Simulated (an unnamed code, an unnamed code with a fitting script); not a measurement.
## Mesh, cutoff and frequencies in RPA: CdS (Greenockite)

Aim: see which settings move the RPA energy of CdS (Greenockite), and what they cost.

Calculated with the unnamed code; EXX+RPA on LDA, plane waves, norm-conserving pseudopotentials.

Most raw output is cut from this account.

The database entry behind the starting cell differs from later determinations by our own check (about 0.35 % long), so it need not match the best structure at ambient conditions.

In doubt: RPA on norm-conserving files with a d shell is listed as unsure, so the values of those runs are not to be relied on.

## Step 1: The structure

It takes space group P6_3mc (No. 186, hexagonal). Conventional cell: a = 4.150 Å, b = 4.150 Å, c = 6.737 Å, α = 90.00°, β = 90.00°, γ = 120.00°. Nearest to Cd lie 4 S at 2.53 to 2.54 Å. Nearest to S lie 4 Cd at 2.53 to 2.54 Å. Farther neighbours and most contacts between anions are not listed.

The cell and positions come from the Crystallography Open Database and are kept as given unless a step says otherwise. The program's search for lower electronic states was switched off, so nothing shows that the state found is the lowest.

## Step 2: Base settings, 3×3×2 mesh, cutoffs to 160 eV, 461 empty bands

The RPA correlation energy is summed at several response cutoffs, since it converges slowly from above.

The input, input.yaml:

```yaml
crystal:
  lattice:
    - [4.15, 0.0, 0.0]
    - [-2.075, 3.59400543, 0.0]
    - [0.0, 0.0, 6.737]
  atoms:
    - { symbol: Cd, position: [0.33333333, 0.66666667, 0.0] }
    - { symbol: Cd, position: [0.66666667, 0.33333333, 0.5] }
    - { symbol: S, position: [0.33333333, 0.66666667, 0.375] }
    - { symbol: S, position: [0.66666667, 0.33333333, 0.875] }
kpoints:
  mp_grid: { grid: [3, 3, 2] }
hamiltonian:
  xc: lda
  pseudopotentials: { kind: nc, xc_functional: pbe }
scf:
  occupations: { method: fixed }
  lower_state_search: "off"
  convergence: { dr2_threshold: 1.0e-09 }
output:
  rpa_energy:
    ecut_chi_ladder: [96, 112, 128, 144, 160]
    long_wavelength: optical_limit
    n_empty_bands: 461
basis:
  ecutwfc: 1071.0
  xc_grid: 3
```

Run with:

```sh
$ dft run input.yaml --threads 4 --pin off --max-ram 18432MiB --backend cpu --events-out ev --progress --plain --runs-dir out
```

Run time: 3.3 min. Hardware: 4 threads of Arm Neoverse V1, shared host; peak memory 4.9 GiB; 13 min of CPU time.

This step gave:

```yaml
exact_exchange_energy: -888.9794 eV
rpa_correlation_energy: -71.1988 eV
```

Extrapolated from these cutoffs, the correlation energy is -17.80 eV per atom (fit error 0.23); such a limit moves with the range of cutoffs.

RPA ladder, by row:

```csv
response cutoff (eV),mean plane waves,sphere-equivalent cutoff (eV),correlation energy (eV)
96,214.5,95.97,-49.69
112,272.6,112.6,-53.5
128,330.7,128.1,-56.51
144,391.5,143.3,-59.09
160,459.8,159.5,-61.51
```

## Step 3: Base settings, 3×3×2 mesh, cutoffs to 160 eV, 484 empty bands, volume +5 %

The cell differs from the one that the last finished run ended in (a 4.150 → 4.218 Å, b 4.150 → 4.218 Å, c 6.737 → 6.847 Å).

Changes to input.yaml since step 2:

```diff
@@ -2,5 +2,5 @@
   lattice:
-    - [4.15, 0.0, 0.0]
-    - [-2.075, 3.59400543, 0.0]
-    - [0.0, 0.0, 6.737]
+    - [4.2180448808, 0.0, 0.0]
+    - [-2.1090224404, 3.6529340254, 0.0]
+    - [0.0, 0.0, 6.8474622559]
   atoms:
@@ -23,3 +23,3 @@
     long_wavelength: optical_limit
-    n_empty_bands: 461
+    n_empty_bands: 484
 basis:
```

The job ended after 3.9 min (4 threads; peak memory 5.5 GiB).

This step gave:

| Property | Result |
| --- | --- |
| exact exchange energy | -887.9284 eV |
| RPA correlation energy | -71.0416 eV |

Extrapolated from these cutoffs, the correlation energy is -17.76 eV per atom (fit error 0.23); such a limit moves with the range of cutoffs.

RPA ladder, by row:

```csv
response cutoff (eV),mean plane waves,sphere-equivalent cutoff (eV),correlation energy (eV)
96,222.8,95.28,-49.36
112,281.3,111.3,-53.08
128,347.7,128.2,-56.39
144,417.5,144.8,-59.18
160,484.6,159.9,-61.41
```

## Step 4: Response cutoff, 3×3×2 mesh, cutoffs to 90 eV, 194 empty bands

input.yaml, the sections that differ from step 3:

```yaml
crystal:
  lattice:
    - [4.15, 0.0, 0.0]
    - [-2.075, 3.59400543, 0.0]
    - [0.0, 0.0, 6.737]
  atoms:
    - { symbol: Cd, position: [0.33333333, 0.66666667, 0.0] }
    - { symbol: Cd, position: [0.66666667, 0.33333333, 0.5] }
    - { symbol: S, position: [0.33333333, 0.66666667, 0.375] }
    - { symbol: S, position: [0.66666667, 0.33333333, 0.875] }
output:
  rpa_energy:
    ecut_chi_ladder: [54, 63, 72, 81, 90]
    long_wavelength: optical_limit
    n_empty_bands: 194
# kpoints, hamiltonian, scf, basis: as in step 3
```

Run time: 62 s. Hardware: 4 threads; peak memory 2 GiB.

Numbers from this step:

```
exact exchange energy  : -888.9794 eV
RPA correlation energy : -57.8963 eV
```

Extrapolated from these cutoffs, the correlation energy is -14.47 eV per atom (fit error 0.27); such a limit moves with the range of cutoffs.

## Step 5: Response cutoff, 3×3×2 mesh, cutoffs to 90 eV, 204 empty bands, volume +5 %

Changes to input.yaml since step 4:

```diff
@@ -2,5 +2,5 @@
   lattice:
-    - [4.15, 0.0, 0.0]
-    - [-2.075, 3.59400543, 0.0]
-    - [0.0, 0.0, 6.737]
+    - [4.2180448808, 0.0, 0.0]
+    - [-2.1090224404, 3.6529340254, 0.0]
+    - [0.0, 0.0, 6.8474622559]
   atoms:
@@ -23,3 +23,3 @@
     long_wavelength: optical_limit
-    n_empty_bands: 194
+    n_empty_bands: 204
 basis:
```

Run time: 67 s. Hardware: 4 threads; peak memory 2.2 GiB.

This step gave:

- exact exchange energy: -887.9284 eV
- RPA correlation energy: -57.7469 eV

Extrapolated from these cutoffs, the correlation energy is -14.44 eV per atom (fit error 0.28); such a limit moves with the range of cutoffs.

## Step 6: Response cutoff, 3×3×2 mesh, cutoffs to 240 eV, 848 empty bands

input.yaml, the sections that differ from step 5:

```yaml
crystal:
  lattice:
    - [4.15, 0.0, 0.0]
    - [-2.075, 3.59400543, 0.0]
    - [0.0, 0.0, 6.737]
  atoms:
    - { symbol: Cd, position: [0.33333333, 0.66666667, 0.0] }
    - { symbol: Cd, position: [0.66666667, 0.33333333, 0.5] }
    - { symbol: S, position: [0.33333333, 0.66666667, 0.375] }
    - { symbol: S, position: [0.66666667, 0.33333333, 0.875] }
output:
  rpa_energy:
    ecut_chi_ladder: [144, 168, 192, 216, 240]
    long_wavelength: optical_limit
    n_empty_bands: 848
# kpoints, hamiltonian, scf, basis: as in step 5
```

The job ended after 12 min (4 threads; peak memory 11 GiB; 48 min of CPU time).

Numbers from this step:

```
exact exchange energy  : -888.9794 eV
RPA correlation energy : -79.0838 eV
```

Extrapolated from these cutoffs, the correlation energy is -19.77 eV per atom (fit error 0.21); such a limit moves with the range of cutoffs.

## Step 7: Response cutoff, 3×3×2 mesh, cutoffs to 240 eV, 890 empty bands, volume +5 %

Changes to input.yaml since step 6:

```diff
@@ -2,5 +2,5 @@
   lattice:
-    - [4.15, 0.0, 0.0]
-    - [-2.075, 3.59400543, 0.0]
-    - [0.0, 0.0, 6.737]
+    - [4.2180448808, 0.0, 0.0]
+    - [-2.1090224404, 3.6529340254, 0.0]
+    - [0.0, 0.0, 6.8474622559]
   atoms:
@@ -23,3 +23,3 @@
     long_wavelength: optical_limit
-    n_empty_bands: 848
+    n_empty_bands: 890
 basis:
```

It took 14 min on 4 threads; peak memory 13 GiB; 55 min of CPU time.

Numbers from this step:

```
exact exchange energy  : -887.9284 eV
RPA correlation energy : -79.0358 eV
```

Extrapolated from these cutoffs, the correlation energy is -19.76 eV per atom (fit error 0.20); such a limit moves with the range of cutoffs.

## Step 8: Bands, 3×3×2 mesh, cutoffs to 160 eV, 41 empty bands

input.yaml, the sections that differ from step 7:

```yaml
crystal:
  lattice:
    - [4.15, 0.0, 0.0]
    - [-2.075, 3.59400543, 0.0]
    - [0.0, 0.0, 6.737]
  atoms:
    - { symbol: Cd, position: [0.33333333, 0.66666667, 0.0] }
    - { symbol: Cd, position: [0.66666667, 0.33333333, 0.5] }
    - { symbol: S, position: [0.33333333, 0.66666667, 0.375] }
    - { symbol: S, position: [0.66666667, 0.33333333, 0.875] }
output:
  rpa_energy:
    ecut_chi_ladder: [96, 112, 128, 144, 160]
    long_wavelength: optical_limit
    n_empty_bands: 41
# kpoints, hamiltonian, scf, basis: as in step 7
```

It took 44 s on 4 threads; peak memory 0.77 GiB; 2.7 min of CPU time.

Numbers from this step:

```
exact exchange energy  : -888.9794 eV
RPA correlation energy : -71.7053 eV
```

Extrapolated from these cutoffs, the correlation energy is -17.93 eV per atom (fit error 0.22); such a limit moves with the range of cutoffs.

## Step 9: Bands, 3×3×2 mesh, cutoffs to 160 eV, 43 empty bands, volume +5 %

Changes to input.yaml since step 8:

```diff
@@ -2,5 +2,5 @@
   lattice:
-    - [4.15, 0.0, 0.0]
-    - [-2.075, 3.59400543, 0.0]
-    - [0.0, 0.0, 6.737]
+    - [4.2180448808, 0.0, 0.0]
+    - [-2.1090224404, 3.6529340254, 0.0]
+    - [0.0, 0.0, 6.8474622559]
   atoms:
@@ -23,3 +23,3 @@
     long_wavelength: optical_limit
-    n_empty_bands: 41
+    n_empty_bands: 43
 basis:
```

Elapsed: 50 s, on 4 threads; peak memory 0.83 GiB.

Numbers from this step:

- exact exchange energy: -887.9284 eV
- RPA correlation energy: -71.5613 eV

Extrapolated from these cutoffs, the correlation energy is -17.89 eV per atom (fit error 0.22); such a limit moves with the range of cutoffs.

## Step 10: Bands, 3×3×2 mesh, cutoffs to 160 eV, 139 empty bands

Changes to input.yaml since step 9:

```diff
@@ -2,5 +2,5 @@
   lattice:
-    - [4.2180448808, 0.0, 0.0]
-    - [-2.1090224404, 3.6529340254, 0.0]
-    - [0.0, 0.0, 6.8474622559]
+    - [4.15, 0.0, 0.0]
+    - [-2.075, 3.59400543, 0.0]
+    - [0.0, 0.0, 6.737]
   atoms:
@@ -23,3 +23,3 @@
     long_wavelength: optical_limit
-    n_empty_bands: 43
+    n_empty_bands: 139
 basis:
```

The job ended after 74 s (4 threads; peak memory 1.5 GiB; 4.7 min of CPU time).

Numbers from this step:

```yaml
exact_exchange_energy: -888.9794 eV
rpa_correlation_energy: -71.3143 eV
```

Extrapolated from these cutoffs, the correlation energy is -17.83 eV per atom (fit error 0.23); such a limit moves with the range of cutoffs.

## Step 11: Bands, 3×3×2 mesh, cutoffs to 160 eV, 146 empty bands, volume +5 %

Changes to input.yaml since step 10:

```diff
@@ -2,5 +2,5 @@
   lattice:
-    - [4.15, 0.0, 0.0]
-    - [-2.075, 3.59400543, 0.0]
-    - [0.0, 0.0, 6.737]
+    - [4.2180448808, 0.0, 0.0]
+    - [-2.1090224404, 3.6529340254, 0.0]
+    - [0.0, 0.0, 6.8474622559]
   atoms:
@@ -23,3 +23,3 @@
     long_wavelength: optical_limit
-    n_empty_bands: 139
+    n_empty_bands: 146
 basis:
```

Wall time 84 s (4 threads); peak memory 1.6 GiB.

This step gave:

```yaml
exact_exchange_energy: -887.9284 eV
rpa_correlation_energy: -71.1612 eV
```

Extrapolated from these cutoffs, the correlation energy is -17.79 eV per atom (fit error 0.23); such a limit moves with the range of cutoffs.

## Step 12: k mesh, 2×2×1 mesh, cutoffs to 160 eV, 461 empty bands

input.yaml, the sections that differ from step 11:

```yaml
crystal:
  lattice:
    - [4.15, 0.0, 0.0]
    - [-2.075, 3.59400543, 0.0]
    - [0.0, 0.0, 6.737]
  atoms:
    - { symbol: Cd, position: [0.33333333, 0.66666667, 0.0] }
    - { symbol: Cd, position: [0.66666667, 0.33333333, 0.5] }
    - { symbol: S, position: [0.33333333, 0.66666667, 0.375] }
    - { symbol: S, position: [0.66666667, 0.33333333, 0.875] }
kpoints:
  mp_grid: { grid: [2, 2, 1] }
output:
  rpa_energy:
    ecut_chi_ladder: [96, 112, 128, 144, 160]
    long_wavelength: optical_limit
    n_empty_bands: 461
# hamiltonian, scf, basis: as in step 11
```

Run time: 24 s. Hardware: 4 threads; peak memory 1.5 GiB.

Numbers from this step:

```
exact exchange energy  : -889.8302 eV
RPA correlation energy : -72.4054 eV
```

Extrapolated from these cutoffs, the correlation energy is -18.10 eV per atom (fit error 0.21); such a limit moves with the range of cutoffs.

## Step 13: k mesh, 2×2×1 mesh, cutoffs to 160 eV, 484 empty bands, volume +5 %

Changes to input.yaml since step 12:

```diff
@@ -2,5 +2,5 @@
   lattice:
-    - [4.15, 0.0, 0.0]
-    - [-2.075, 3.59400543, 0.0]
-    - [0.0, 0.0, 6.737]
+    - [4.2180448808, 0.0, 0.0]
+    - [-2.1090224404, 3.6529340254, 0.0]
+    - [0.0, 0.0, 6.8474622559]
   atoms:
@@ -23,3 +23,3 @@
     long_wavelength: optical_limit
-    n_empty_bands: 461
+    n_empty_bands: 484
 basis:
```

Run time: 29 s. Hardware: 4 threads; peak memory 1.8 GiB; 1.7 min of CPU time.

This step gave:

```
exact exchange energy  : -888.7910 eV
RPA correlation energy : -71.8601 eV
```

Extrapolated from these cutoffs, the correlation energy is -17.97 eV per atom (fit error 0.23); such a limit moves with the range of cutoffs.

## Step 14: k mesh, 4×4×2 mesh, cutoffs to 160 eV, 461 empty bands

input.yaml, the sections that differ from step 13:

```yaml
crystal:
  lattice:
    - [4.15, 0.0, 0.0]
    - [-2.075, 3.59400543, 0.0]
    - [0.0, 0.0, 6.737]
  atoms:
    - { symbol: Cd, position: [0.33333333, 0.66666667, 0.0] }
    - { symbol: Cd, position: [0.66666667, 0.33333333, 0.5] }
    - { symbol: S, position: [0.33333333, 0.66666667, 0.375] }
    - { symbol: S, position: [0.66666667, 0.33333333, 0.875] }
kpoints:
  mp_grid: { grid: [4, 4, 2] }
output:
  rpa_energy:
    ecut_chi_ladder: [96, 112, 128, 144, 160]
    long_wavelength: optical_limit
    n_empty_bands: 461
# hamiltonian, scf, basis: as in step 13
```

The job ended after 6.2 min (4 threads; peak memory 4.6 GiB; 24 min of CPU time).

This step gave:

```
exact exchange energy  : -888.7236 eV
RPA correlation energy : -71.1823 eV
```

Extrapolated from these cutoffs, the correlation energy is -17.80 eV per atom (fit error 0.23); such a limit moves with the range of cutoffs.

## Step 15: k mesh, 4×4×2 mesh, cutoffs to 160 eV, 484 empty bands, volume +5 %

Changes to input.yaml since step 14:

```diff
@@ -2,5 +2,5 @@
   lattice:
-    - [4.15, 0.0, 0.0]
-    - [-2.075, 3.59400543, 0.0]
-    - [0.0, 0.0, 6.737]
+    - [4.2180448808, 0.0, 0.0]
+    - [-2.1090224404, 3.6529340254, 0.0]
+    - [0.0, 0.0, 6.8474622559]
   atoms:
@@ -23,3 +23,3 @@
     long_wavelength: optical_limit
-    n_empty_bands: 461
+    n_empty_bands: 484
 basis:
```

Elapsed: 7 min, on 4 threads; peak memory 5.1 GiB.

Numbers from this step:

* exact exchange energy: -887.6785 eV
* RPA correlation energy: -71.0904 eV

Extrapolated from these cutoffs, the correlation energy is -17.77 eV per atom (fit error 0.23); such a limit moves with the range of cutoffs.

## Step 16: Long-wave term, 3×3×2 mesh, cutoffs to 160 eV, 461 empty bands

input.yaml, the sections that differ from step 15:

```yaml
crystal:
  lattice:
    - [4.15, 0.0, 0.0]
    - [-2.075, 3.59400543, 0.0]
    - [0.0, 0.0, 6.737]
  atoms:
    - { symbol: Cd, position: [0.33333333, 0.66666667, 0.0] }
    - { symbol: Cd, position: [0.66666667, 0.33333333, 0.5] }
    - { symbol: S, position: [0.33333333, 0.66666667, 0.375] }
    - { symbol: S, position: [0.66666667, 0.33333333, 0.875] }
kpoints:
  mp_grid: { grid: [3, 3, 2] }
output:
  rpa_energy:
    ecut_chi_ladder: [96, 112, 128, 144, 160]
    long_wavelength: neglected
    n_empty_bands: 461
# hamiltonian, scf, basis: as in step 15
```

Run time: 3.4 min. Hardware: 4 threads; peak memory 4.9 GiB.

This step gave:

| Quantity | Value |
| --- | --- |
| exact exchange energy | -889.5139 eV |
| RPA correlation energy | -70.8456 eV |

Extrapolated from these cutoffs, the correlation energy is -17.71 eV per atom (fit error 0.23); such a limit moves with the range of cutoffs.

## Step 17: Long-wave term, 3×3×2 mesh, cutoffs to 160 eV, 484 empty bands, volume +5 %

Changes to input.yaml since step 16:

```diff
@@ -2,5 +2,5 @@
   lattice:
-    - [4.15, 0.0, 0.0]
-    - [-2.075, 3.59400543, 0.0]
-    - [0.0, 0.0, 6.737]
+    - [4.2180448808, 0.0, 0.0]
+    - [-2.1090224404, 3.6529340254, 0.0]
+    - [0.0, 0.0, 6.8474622559]
   atoms:
@@ -23,3 +23,3 @@
     long_wavelength: neglected
-    n_empty_bands: 461
+    n_empty_bands: 484
 basis:
```

It took 4.1 min on 4 threads; peak memory 5.5 GiB.

This step gave:

| Property | Result |
| --- | --- |
| exact exchange energy | -888.4463 eV |
| RPA correlation energy | -70.6941 eV |

Extrapolated from these cutoffs, the correlation energy is -17.67 eV per atom (fit error 0.23); such a limit moves with the range of cutoffs.

## Step 18: Bands, 3×3×2 mesh, cutoffs to 160 eV, 1115 empty bands

input.yaml, the sections that differ from step 17:

```yaml
crystal:
  lattice:
    - [4.15, 0.0, 0.0]
    - [-2.075, 3.59400543, 0.0]
    - [0.0, 0.0, 6.737]
  atoms:
    - { symbol: Cd, position: [0.33333333, 0.66666667, 0.0] }
    - { symbol: Cd, position: [0.66666667, 0.33333333, 0.5] }
    - { symbol: S, position: [0.33333333, 0.66666667, 0.375] }
    - { symbol: S, position: [0.66666667, 0.33333333, 0.875] }
output:
  rpa_energy:
    ecut_chi_ladder: [96, 112, 128, 144, 160]
    long_wavelength: optical_limit
    n_empty_bands: 1115
# kpoints, hamiltonian, scf, basis: as in step 17
```

The job ended after 15 min (4 threads; peak memory 15 GiB; 57 min of CPU time).

Numbers from this step:

| Property | Result |
| --- | --- |
| exact exchange energy | -888.9794 eV |
| RPA correlation energy | -71.1859 eV |

Extrapolated from these cutoffs, the correlation energy is -17.80 eV per atom (fit error 0.23); such a limit moves with the range of cutoffs.

## Step 19: Bands, 3×3×2 mesh, cutoffs to 160 eV, 1170 empty bands, volume +5 %

Changes to input.yaml since step 18:

```diff
@@ -2,5 +2,5 @@
   lattice:
-    - [4.15, 0.0, 0.0]
-    - [-2.075, 3.59400543, 0.0]
-    - [0.0, 0.0, 6.737]
+    - [4.2180448808, 0.0, 0.0]
+    - [-2.1090224404, 3.6529340254, 0.0]
+    - [0.0, 0.0, 6.8474622559]
   atoms:
@@ -23,3 +23,3 @@
     long_wavelength: optical_limit
-    n_empty_bands: 1115
+    n_empty_bands: 1170
 basis:
```

Run time: 16 min. Hardware: 4 threads; peak memory 13 GiB.

Numbers from this step:

```yaml
exact_exchange_energy: -887.9284 eV
rpa_correlation_energy: -71.0272 eV
```

Extrapolated from these cutoffs, the correlation energy is -17.76 eV per atom (fit error 0.23); such a limit moves with the range of cutoffs.

## Step 20: Wavefunction cutoff, 3×3×2 mesh, cutoffs to 160 eV, 461 empty bands

input.yaml, the sections that differ from step 19:

```yaml
crystal:
  lattice:
    - [4.15, 0.0, 0.0]
    - [-2.075, 3.59400543, 0.0]
    - [0.0, 0.0, 6.737]
  atoms:
    - { symbol: Cd, position: [0.33333333, 0.66666667, 0.0] }
    - { symbol: Cd, position: [0.66666667, 0.33333333, 0.5] }
    - { symbol: S, position: [0.33333333, 0.66666667, 0.375] }
    - { symbol: S, position: [0.66666667, 0.33333333, 0.875] }
output:
  rpa_energy:
    ecut_chi_ladder: [96, 112, 128, 144, 160]
    long_wavelength: optical_limit
    n_empty_bands: 461
basis:
  ecutwfc: 750
  xc_grid: 3
# kpoints, hamiltonian, scf: as in step 19
```

The job ended after 2.7 min (4 threads; peak memory 3.9 GiB; 11 min of CPU time).

This step gave:

```
exact exchange energy  : -888.7683 eV
RPA correlation energy : -71.3038 eV
```

Extrapolated from these cutoffs, the correlation energy is -17.83 eV per atom (fit error 0.23); such a limit moves with the range of cutoffs.

[end of part 1 of 2]

[Paths, hosts, dates, memory and timing lines, banners, echoed tables and standing remarks are left out of the program output.]

[Logs are printed without paths, hosts, clocks, repeated set-up lines and the standing remarks that a program may print on its own settings, such as how far it seeks lower states.]

[Runs of the session that timed out or met a known fault of the program may be left out.]

[Hosts, paths, dates, database ids (printed as entryN), source tags and the programs' standing remarks are cut or masked in the printed files.]
